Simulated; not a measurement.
# MgH2 (model cell, started as CdI2 type): phonon inputs changed

Aim: a phonon run on MgH2 (model cell, started as CdI2 type) at the usual settings, then tests of other inputs against it.

Main program and level: unnamed code; DFT PBEsol, scalar-relativistic, plane waves, PAW.

The structure was built from a prototype and need not be the compound's stable phase.

### 1. Set-up

Symmetry: P-3m1, No. 164, trigonal system. Conventional cell: a = 3.002 Å, b = 3.002 Å, c = 4.392 Å, α = 90.00°, β = 90.00°, γ = 120.00°. Nearest to Mg lie 6 H at 1.97 Å. Nearest to H lie 3 Mg at 1.97 Å. Farther neighbours are not listed.

Coordinates:

```cif
data_structure
_symmetry_space_group_name_H-M 'P 1'
_symmetry_Int_Tables_number 1
_cell_length_a 3.0023
_cell_length_b 3.0023
_cell_length_c 4.3922
_cell_angle_alpha 90.000
_cell_angle_beta 90.000
_cell_angle_gamma 120.000
_cell_volume 34.29
loop_
_atom_site_label
_atom_site_type_symbol
_atom_site_fract_x
_atom_site_fract_y
_atom_site_fract_z
_atom_site_occupancy
Mg1 Mg 0.00000 0.00000 0.00000 1
H2 H 0.33333 0.66667 0.21361 1
H3 H 0.66667 0.33333 0.78639 1
```

### 2. Linear response at the zone centre

The cell comes from relaxations at this level that are not shown. The zone centre comes first: it holds the modes that light can see, as far as symmetry allows. The response to a homogeneous field gives the Born charges and the dielectric tensor, and its change with displacement the Raman tensors.

input.yaml

```yaml
crystal:
  lattice:
    - [3.0022825744, 0.0, 0.0]
    - [-1.5011412872, 2.6000529788, 0.0]
    - [0.0, 0.0, 4.3922210858]
  atoms:
    - { symbol: Mg, position: [0.0, 0.0, 0.0] }
    - { symbol: H, position: [0.3333333333, 0.6666666667, 0.2136125854] }
    - { symbol: H, position: [0.6666666667, 0.3333333333, 0.7863874146] }
kpoints:
  mp_grid: { grid: [9, 9, 4] }
hamiltonian:
  xc: pbesol
scf:
  occupations: { method: fixed }
output:
  eigenvalues: true
phonons:
  method: dfpt
  dielectric: true
  rigid_motions: translations
  raman: true
```

Run with:

```
$ dft run input.yaml --threads 4 --pin off --max-ram 7168MiB --backend cpu --events-out ev --progress --plain --runs-dir out
```

Numbers of over 12 decimals in the logs are rounded to 6 here.

Log:

```text
Engine: dft, aarch64-unknown-linux-gnu
Pseudopotentials: kind: paw
Pseudopotential: Mg, paw, valence charge 10, recommended cutoff 420 eV (normal), Mg.paw
Pseudopotential: H, paw, valence charge 1, recommended cutoff 420 eV (normal), H.paw
Functional definition: PBEsol
  exchange = pbesol_x
  correlation = pbesol_c
Crystal: 3 atoms, lattice volume = 34.286 Å³
Basis set: ecut = 420 eV, 651 PW (Γ), exchange–correlation on 48×48×60 points (8 copies of the dense FFT grid, shifted against one another)
Bands: 10, of which v1, the nominal top of the filled ones, is band 6 counted from 1 (5 counted from 0)
Symmetry: 12 space group operations
k-points: 95 of 324 (irreducible under 2 space group operations, time reversal used)
Non-local potential: Mg, projectors of the file, l = 0: 3, l = 1: 2, l = 2: 1
Non-local potential: H, projectors of the file, l = 0: 2, l = 1: 1
PAW form: soft (Blöchl's): semilocal exchange-correlation on the pseudo side does not see the compensation charge
PAW frozen core: Mg, regenerated for the run's functional, and the local potential with it (the file was generated under x = pbe(κ = 0.804, μ = 0.219515), c = pbe(β = 0.066725))
PAW one-centre angular grid: Mg, 110 points (default); XC on 64 Gauss nodes
PAW one-centre angular grid: H, 110 points (default); XC on 64 Gauss nodes
Initial density: superposition of atomic densities (neutral atoms: chi_scale 0, normalization atom), corrected by the library's trained network
Initial wavefunctions: pseudopotential atomic-orbital guess
Functional: x = pbesol(κ = 0.804, μ = 0.123457), c = pbesol(β = 0.046)
SCF iter   1: F=—  HF=-1943.690509 eV  |F-HF|=—  |Δ(HF+E_count)|=         —  Δρ=6.18e-3  dr2=9.27e-3  ethr=1.77e-3  ⟨swp⟩=4.5  Hψ=5351  notcnv=0  defer=167
preconditioner: auto → none  [insulator: Δε(μ)=3.849 eV  Ē_g=10.721 eV  n_scr=2 (ndim 8)  ℏωp=12.7 eV  f_vac=0.025  ε∞_Penn≈2.4]
SCF iter   2: F=—  HF=-1943.687482 eV  |F-HF|=—  |Δ(HF+E_count)|=   3.03e-3  Δρ=2.07e-3  dr2=9.92e-4  ethr=7.73e-5  ⟨swp⟩=2.0  Hψ=1891  notcnv=0  defer=187
SCF iter   3: F=—  HF=-1943.687197 eV  |F-HF|=—  |Δ(HF+E_count)|=   2.85e-4  Δρ=1.31e-4  dr2=1.16e-5  ethr=8.27e-6  ⟨swp⟩=2.0  Hψ=1319  notcnv=0  defer=188
SCF iter   4: F=—  HF=-1943.687196 eV  |F-HF|=—  |Δ(HF+E_count)|=   6.51e-7  Δρ=6.14e-5  dr2=1.29e-6  ethr=9.70e-8  ⟨swp⟩=1.9  Hψ=1079  notcnv=0  defer=53
SCF iter   5: F=—  HF=-1943.687197 eV  |F-HF|=—  |Δ(HF+E_count)|=   1.47e-6  Δρ=1.73e-5  dr2=1.11e-7  ethr=1.08e-8  ⟨swp⟩=2.1  Hψ=1158  notcnv=0
SCF iter   6: F=—  HF=-1943.687197 eV  |F-HF|=—  |Δ(HF+E_count)|=   2.91e-8  Δρ=7.77e-6  dr2=4.20e-8  ethr=9.27e-10  ⟨swp⟩=2.1  Hψ=1518  notcnv=0
SCF iter   7: F=—  HF=-1943.687197 eV  |F-HF|=—  |Δ(HF+E_count)|=   1.78e-8  Δρ=4.02e-7  dr2=1.95e-10  ethr=3.50e-10  ⟨swp⟩=2.4  Hψ=1201  notcnv=0
SCF iter   8: F=-1943.687197 eV  HF=-1943.687197 eV  |F-HF|=6.82e-13  |Δ(HF+E_count)|=  3.21e-11  Δρ=2.35e-8  dr2=5.24e-13  ethr=1.00e-12  ⟨swp⟩=7.8  Hψ=5150  notcnv=0
SCF 1 converged in 8 iterations: F = -1943.687197 eV  dr2 = 5.24e-13
  greatest PAW one-centre occupation: 1.000 electrons in one spin orbital (limit 2), on the Mg atom at site 0 (counted from 0), in its partial waves of l = 0
NSCF: frozen V_eff on 4 k-points
DFPT response loops at Γ: preconditioner auto → none (the input reference at scf.mixing.eps_inf says where Resta's filter doesn't serve); β = 0.50; Broyden in place of MSR1
── the response to a field inside a basis, on 16×16×10 k-points: an SCF that follows is theirs, and a resumed run solves both again ──
Bands: 7, of which v1, the nominal top of the filled ones, is band 6 counted from 1 (5 counted from 0)
k-points: 680 of 2560 (irreducible under 4 space group operations)
Initial density: handed on by an earlier stage of this run
Initial wavefunctions: pseudopotential atomic-orbital guess (no wavefunctions were taken with the density)
Eigensolver: Dense (680 Hₖ)
SCF iter   1: F=—  HF=-1943.687852 eV  |F-HF|=—  |Δ(HF+E_count)|=         —  Δρ=2.51e-4  dr2=3.30e-6  ethr=1.00e-1
preconditioner: auto → none  [insulator: Δε(μ)=3.841 eV  Ē_g=7.618 eV  n_scr=2 (ndim 8)  ℏωp=12.7 eV  f_vac=0.017  ε∞_Penn≈3.8]
SCF iter   2: F=—  HF=-1943.687857 eV  |F-HF|=—  |Δ(HF+E_count)|=   4.65e-6  Δρ=1.26e-4  dr2=8.39e-7  ethr=2.75e-8
SCF iter   3: F=—  HF=-1943.687859 eV  |F-HF|=—  |Δ(HF+E_count)|=   1.75e-6  Δρ=6.31e-6  dr2=4.55e-9  ethr=6.99e-9
SCF iter   4: F=-1943.687859 eV  HF=-1943.687859 eV  |F-HF|=9.78e-12  |Δ(HF+E_count)|=   1.74e-9  Δρ=5.10e-7  dr2=5.67e-11  ethr=3.79e-11
SCF 1 converged in 4 iterations: F = -1943.687859 eV  dr2 = 5.67e-11
DFPT response loops at Γ: mixed as the last ones told, above
DFPT response loops at Γ: mixed as the last ones told, above
WARN: field response: ε∞ stands inside a basis, on 16×16×10 points; the force constants stand on the 9×9×4 k-mesh, whose period is 12.09 times the interband length at k = (0.0000, 0.0000, 0.0000), direct gap 5.803 eV, under 14: take them and everything formed from them as unconverged, and compare with a denser kpoints.mp_grid
SCF converged after 8 iterations
Free energy (F): -1943.687197 eV
Harris-Foulkes:  -1943.687197 eV  (|F-HF|=6.82e-13)
Internal energy: -1943.687197 eV  (E = F + TS)
E sigma→0 (E₀):  -1943.687197 eV
Fermi energy:    0.972615 eV
--- Per-component energies (eV) ---
  E_band       = -384.980060
  E_kinetic    = 103.086586
  E_local      = -1878.100740  (includes V_loc(G=0)·N_el)
  E_nonlocal   = 98.511524
  E_hartree    = 689.631816
  E_xc         = -46.515691
  E_vxc        = -60.440529  (∫ρ·V_xc dr)
  E_paw        = -281.821075  (= ΣΔE_a)
  E_vpaw       = -27.298123  (= ΣTr[D̂ρ^β])
  E_aug_tail   = -0.002398  (compensation charges beyond the density's cutoff)
  E_ewald      = -628.536082
  E_core_change = 0.058862  (= ΣΔE_core)
  E_smearing   = -0.000000  (= −TS)
  E_closure    = -0.000000  (closes the sum)
  Σ components = -1943.687197   (vs F -1943.687197, Δ=0.00e0)
--- Band table (eV; the first three rows and the last of 95) ---
  k-point 0: bands = ["-72.3130", "-39.2803", "-39.2185", "-39.2185", "-5.3297", "0.3028", "6.1060", "13.7830", "15.5707", "15.6840"]
  k-point 1: bands = ["-72.3130", "-39.2804", "-39.2185", "-39.2185", "-5.0477", "-0.7759", "7.9807", "13.7452", "15.3924", "15.8369"]
  k-point 2: bands = ["-72.3130", "-39.2805", "-39.2185", "-39.2185", "-4.6610", "-1.7343", "10.7035", "12.4764", "16.0090", "16.0090"]
  k-point 94: bands = ["-72.3085", "-39.2739", "-39.2590", "-39.2366", "-1.9871", "0.1470", "5.8356", "7.9613", "9.6611", "10.4808"]
--- Phonons (Γ-DFPT): 4 representative perturbations + reference, on 95 of 324 k-points (Σ response iterations 13) ---
  k mesh reduced under 2 symmetry operations, with k and −k counted as one. Each operation leaves every solved perturbation unchanged. A smaller set is not considered because the run solves the response to a homogeneous field
  ASR residual: 8.095e-6 → 0.000e0 eV/Å²; symmetrization residual: 6.461e-7 eV/Å²
  ASR residual per site (eV/Å²): 8.09e-6 4.51e-6 4.51e-6
  Γ frequencies (cm⁻¹): 0.00 0.00 0.00 834.20 834.20 840.56 1023.07 1077.90 1077.90
  ε∞ (high-frequency dielectric tensor):
        3.955110     0.000000     0.000000
        0.000000     3.955110    -0.000000
        0.000000    -0.000000     3.117946
  ε⁰ (static dielectric tensor: ions relaxed, cell fixed):
        8.159861    -0.000000     0.000000
       -0.000000     8.159861    -0.000000
        0.000000    -0.000000     4.563216
  ε⁰ − ε∞ (ionic part):
        4.204752    -0.000000     0.000000
       -0.000000     4.204752    -0.000000
        0.000000    -0.000000     1.445270
  softest optical mode at Γ: 834.20 cm⁻¹; the repairs (sum rule, projections) moved no ω² at Γ by more than (1.67 cm⁻¹)²
  Born effective charges Z* (e; rows j = field, columns β = displacement):
    site 0:
         1.94819   -0.00000    0.00000
        -0.00000    1.94819   -0.00000
         0.00000   -0.00000    1.15089
    site 1:
        -0.97410    0.00000   -0.00000
         0.00000   -0.97410    0.00000
        -0.00000    0.00000   -0.57544
    site 2:
        -0.97410    0.00000   -0.00000
         0.00000   -0.97410    0.00000
        -0.00000    0.00000   -0.57544
  Z* charge neutrality: 1.137e-3 e pre-enforcement
  solved inside a basis spanned on kpoints, on 16×16×10 k-points: ε∞ is read to err by 9.3e-3, Z* by 1.1e-2 e (field_mesh: kpoints solves on kpoints); Z* is corrected for what the basis lacks
  Raman tensors (in the event stream and the table raman_tensors.tsv): an entry may err by 1.8e-3 Å², one of the second-order susceptibility by 2.6e-21 pm/V (basis, points and sum rule); their sum over the sites missed zero by 4.163e-17 Å² ahead of its enforcement
  optical modes at Γ without the LO–TO term, one row a degenerate level:
      ω (cm⁻¹)  modes    IR ((D/Å)²/amu)  static Raman (Å⁴/amu)  depolarisation
        834.20      2            94.0747                 0.0000               —
        840.56      1            16.4151                 0.0000               —
       1023.07      1             0.0000               393.2940           0.010
       1077.90      2             0.0000                10.2486           0.750
  optical modes at Γ + LO–TO along q̂ = [1.0000, 0.0000, 0.0000]:
      ω (cm⁻¹)  modes    IR ((D/Å)²/amu)  static Raman (Å⁴/amu)  depolarisation
        834.20      1            47.0374                 0.0000               —
        840.56      1            16.4151                 0.0000               —
       1023.07      1             0.0000               393.2940           0.010
       1077.90      2             0.0000                10.2486           0.750
       1198.21      1            47.0374                 0.0000               —
  optical modes at Γ + LO–TO along q̂ = [0.0000, 1.0000, 0.0000]:
      ω (cm⁻¹)  modes    IR ((D/Å)²/amu)  static Raman (Å⁴/amu)  depolarisation
        834.20      1            47.0374                 0.0000               —
        840.56      1            16.4151                 0.0000               —
       1023.07      1             0.0000               393.2940           0.010
       1077.90      2             0.0000                10.2486           0.750
       1198.21      1            47.0374                 0.0000               —
  optical modes at Γ + LO–TO along q̂ = [0.0000, 0.0000, 1.0000]:
      ω (cm⁻¹)  modes    IR ((D/Å)²/amu)  static Raman (Å⁴/amu)  depolarisation
        834.20      2            94.0747                 0.0000               —
       1016.88      1            16.4151                 0.0000               —
       1023.07      1             0.0000               393.2940           0.010
       1077.90      2             0.0000                10.2486           0.750
```

It took 2.2 min on 4 threads of Arm Neoverse V2, shared host; peak memory 2.1 GiB; 8.8 min of CPU time.

Reading the cycles: dr2 is the Hartree energy of the density residual (eV), the measure of convergence; HF is the Harris–Foulkes estimate of the energy, which meets the free energy F at convergence.

A gap read on the k-mesh alone can miss the band edges.

Numbers from this step:

* gap on the k-mesh: 3.915 eV
* volume per atom: 11.43 Å³
* sum-rule residual before enforcement: 8.09e-6 eV/Å²
* miss of the charge sum rule: 0.001137 e
* estimated error of the dielectric tensor: 0.009318
* estimated error of the Born charges: 0.01138 e
* point group: -3m
* highest optical mode at the zone centre (no LO-TO term): 1078 cm⁻¹
* lowest optical zone-centre mode: 834.2 cm⁻¹
* mean high-frequency dielectric constant: 3.676
* largest Born charge (third of the trace): 1.682 e
* mean static dielectric constant: 6.961
* top of the zone-centre spectrum with the field: 1198 cm⁻¹

Without the LO-TO term. Patterns of degenerate modes are one choice out of their space. The modes at Γ (shares of kinetic energy by element, %):

```
mode  frequency (cm⁻¹)  symmetry  Mg %  H %
   1               0.0  acoustic    92    8
   2               0.0  acoustic    92    8
   3               0.0  acoustic    92    8
   4             834.2        Eu     8   92
   5             834.2        Eu     8   92
   6             840.6       A2u     8   92
   7            1023.1       A1g     0  100
   8            1077.9        Eg     0  100
   9            1077.9        Eg     0  100
```

Displacements in mode 4 (834.2 cm⁻¹), the largest set to 1:
```
Mg1  0.00 -0.08  0.00
H2   0.00  1.00  0.00
H3   0.00  1.00  0.00
```

Displacements in mode 7 (1023.1 cm⁻¹), the largest set to 1:
```
Mg1  0.00  0.00  0.00
H2   0.00  0.00 -1.00
H3   0.00  0.00  1.00
```

Before it was imposed, the acoustic sum rule was missed by 8.1e-6 eV/Å² and the charge sum rule by 0.0011 e. Small misses are needed for a sound result but don't prove that mesh and cutoff are converged. The lowest optical mode is real, 834 cm⁻¹.

The log warns of the k mesh: “the force constants stand on the 9×9×4 k-mesh, whose period is 12.09 times the interband length at k = (0.0000, 0.0000, 0.0000), direct gap 5.803 eV, under 14: take them and everything formed from them as unconverged”.

### 3. Response at finite wavevector

Stability and thermal properties need the whole zone. Linear response on a 3×3×2 q mesh gives force constants as far as a supercell of that size would, and the tensors from the zone-centre run are typed in so that the long-range dipole term is interpolated apart.

input.yaml, the sections that differ from step 2:

```yaml
phonons:
  method: dfpt
  qmesh: [3, 3, 2]
  temperatures: { t_max: 1000, t_step: 50 }
  qpath:
    path:
      - [[0.0, 0.0, 0.0], [0.5, 0.0, 0.0], [0.33333333, 0.33333333, 0.0], [0.0, 0.0, 0.0], [0.0, 0.0, 0.5], [0.5, 0.0, 0.5], [0.33333333, 0.33333333, 0.5], [0.0, 0.0, 0.5]]
      - [[0.5, 0.0, 0.5], [0.5, 0.0, 0.0]]
      - [[0.33333333, 0.33333333, 0.5], [0.33333333, 0.33333333, 0.0]]
    npoints: 10
  non_analytic_term:
    high_frequency_dielectric_tensor: [[3.9551, 0.0, 0.0], [0.0, 3.9551, 0.0], [0.0, 0.0, 3.1179]]
    born_effective_charges:
      - { species: Mg, tensor: [[1.9482, 0.0, 0.0], [0.0, 1.9482, 0.0], [0.0, 0.0, 1.1509]] }
      - { species: H, tensor: [[-0.9741, 0.0, 0.0], [0.0, -0.9741, 0.0], [0.0, 0.0, -0.5754]] }
      - { species: H, tensor: [[-0.9741, 0.0, 0.0], [0.0, -0.9741, 0.0], [0.0, 0.0, -0.5754]] }
    source: "zone-centre run at this cell"
# crystal, kpoints, hamiltonian, scf, output: as in step 2
```

Log:

```text
Warning: phonons: the dynamical matrix that this run interpolates holds no multipole term above the dipole-dipole one, and a site of this crystal is no centre of inversion, so its interpolated transverse optical and acoustic branches and sound speeds can stay off near Gamma, and the density of states and the thermodynamics with them. What a run solves at a wave vector of phonons.qpoints, Gamma apart, where the deck admits one, is free of this, and under fd what a larger phonons.supercell samples
[...]
Crystal: 3 atoms, lattice volume = 34.286 Å³
Basis set: ecut = 420 eV, 651 PW (Γ), exchange–correlation on 48×48×60 points (8 copies of the dense FFT grid, shifted against one another)
Bands: 10, of which v1, the nominal top of the filled ones, is band 6 counted from 1 (5 counted from 0)
Symmetry: 12 space group operations
k-points: 43 of 324
[...]
SCF iter   1: F=—  HF=-1943.690529 eV  |F-HF|=—  |Δ(HF+E_count)|=         —  Δρ=6.19e-3  dr2=9.31e-3  ethr=1.77e-3  ⟨swp⟩=4.6  Hψ=2419  notcnv=0  defer=76
[...]
SCF iter   8: F=-1943.687197 eV  HF=-1943.687197 eV  |F-HF|=1.14e-12  |Δ(HF+E_count)|=  4.37e-11  Δρ=2.94e-8  dr2=8.50e-13  ethr=1.00e-12  ⟨swp⟩=6.1  Hψ=2520  notcnv=0
SCF 1 converged in 8 iterations: F = -1943.687197 eV  dr2 = 8.50e-13
[...]
NSCF: frozen V_eff on 43 k-points
[...]
DFPT response loops at q = (0, 0, 0) (fractional): preconditioner auto → none (the input reference at scf.mixing.eps_inf says where Resta's filter doesn't serve); β = 0.50; Broyden in place of MSR1
[...]
SCF converged after 8 iterations
Free energy (F): -1943.687197 eV
[...]
Internal energy: -1943.687197 eV  (E = F + TS)
E sigma→0 (E₀):  -1943.687197 eV
Fermi energy:    0.972614 eV
[...]
--- Band table (eV; the first three rows and the last of 43) ---
[...]
--- Phonons (Γ-DFPT): 4 representative perturbations + reference (Σ response iterations 13) ---
  ASR residual: 5.956e-6 → 0.000e0 eV/Å²; symmetrization residual: 1.503e-7 eV/Å²
  ASR residual per site (eV/Å²): 5.96e-6 5.02e-6 5.02e-6
  Γ frequencies (cm⁻¹): 0.00 0.00 0.00 834.20 834.20 840.56 1023.07 1077.90 1077.90
--- Phonons (arbitrary-q DFPT): 6 irreducible q on the 3×3×2 mesh ---
  q = [0.0000, 0.0000, 0.0000] (star 1, of the zone-centre solve; hermiticity 6.21e-8, symmetrization 9.37e-14): -0.00 -0.00 0.00 834.20 834.20 840.56 1023.07 1077.90 1077.90
  q = [0.0000, 0.0000, -0.5000] (star 1, 4 solved perturbations in 276 linear systems a pass and spin channel, the states on 95 of 324 k-point pairs; hermiticity 5.71e-8, symmetrization 3.40e-10): 34.00 34.00 60.57 848.71 848.71 1014.57 1028.91 1070.38 1070.38
  q = [0.0000, 0.3333, 0.0000] (star 6, 6 solved perturbations on 180 of 324 k-point pairs; hermiticity 2.66e-8, symmetrization 7.44e-13): 92.99 199.54 334.60 784.23 827.14 951.43 1092.33 1098.37 1192.54
[...]
sum rule: each row above includes the acoustic sum rule's correction from the zone centre's row sums; it moved no ω² by more than (1.16 cm⁻¹)²
  mesh force constants: q→R imaginary residual 0.00e0; ASR residual 5.956e-6 → 0.000e0 eV/Å²; symmetrization residual 8.882e-15 eV/Å²
  interpolated dispersion: 94 rows × 9 modes
  density of states and harmonic sums: on the 24×24×14 q-mesh, interpolated from the force constants of a 3×3×2 supercell (with the dipole–dipole term of supplied tensors)
  largest difference from the sums on the solved wave vectors: F 2.21e-2 eV, S 3.70e-5 and C_V 1.39e-5 eV/K
  zero-point energy: 0.406644 eV/cell   skipped modes (ω ≤ 0): 3   left out of the sums: 4.13e-5 of the cell's modes: C_V's classical limit lies that fraction below 3 k_B per atom; for a crystal, a wire or a layer, F and S can be off by more, and a phonons.interpolated_qmesh denser along its periods is the remedy for the sampling
```

It took 18 s on 4 threads; peak memory 0.46 GiB.

This step gave:

```
sum-rule residual before enforcement                       : 5.96e-6 eV/Å²
lowest frequency on the path                               : 0 cm⁻¹
highest frequency on the path or at a solved wavevector    : 1205 cm⁻¹
mean frequency                                             : 728.8 cm⁻¹
Debye temperature (second moment)                          : 1536 K
logarithmic mean frequency                                 : 556.4 cm⁻¹
lowest mode on the q mesh (acoustic modes at Γ apart)      : 34 cm⁻¹
zero-point energy per atom                                 : 135.6 meV
heat capacity at 300 K                                     : 11.06 J/(mol atoms K)
vibrational entropy at 300 K                               : 10.93 J/(mol atoms K)
edges of the widest gap between branches, on path and mesh : 380.7, 780.5 cm⁻¹
```

Frequencies (cm⁻¹) solved at each irreducible wavevector; negative means imaginary. Frequencies by wavevector, by row:

```
q in reciprocal lattice units  star  mode 1  mode 2  mode 3  mode 4  mode 5  mode 6  mode 7  mode 8  mode 9
                        0 0 0     1       0       0       0   834.2   834.2   840.6    1023    1078    1078
                     0 0 -0.5     1      34      34    60.6   848.7   848.7    1015    1029    1070    1070
                   0 0.3333 0     6      93   199.5   334.6   784.2   827.1   951.4    1092    1098    1192
                0 0.3333 -0.5     6   121.9   199.1   333.4   802.8   845.4   897.4    1086    1111    1164
              0.3333 0.3333 0     2      95   332.3   332.3   834.6   834.6   950.9    1089    1089    1192
           0.3333 0.3333 -0.5     2   130.8   330.9   330.9   783.3   783.3   972.7    1101    1101    1175
```

Symmetry leaves 6 wavevectors to solve. The lowest mode among them, the acoustic zeros apart, lies at q = (0, 0, -0.5) and is real, 34.0 cm⁻¹.

[end of part 1 of 3]

[Logs are printed without paths, hosts, clocks, repeated set-up lines and the standing remarks that a program may print on its own settings, such as how far it seeks lower states.]

[Hosts, paths, dates, database ids (printed as entryN), source tags and the programs' standing remarks are cut or masked in the printed files.]
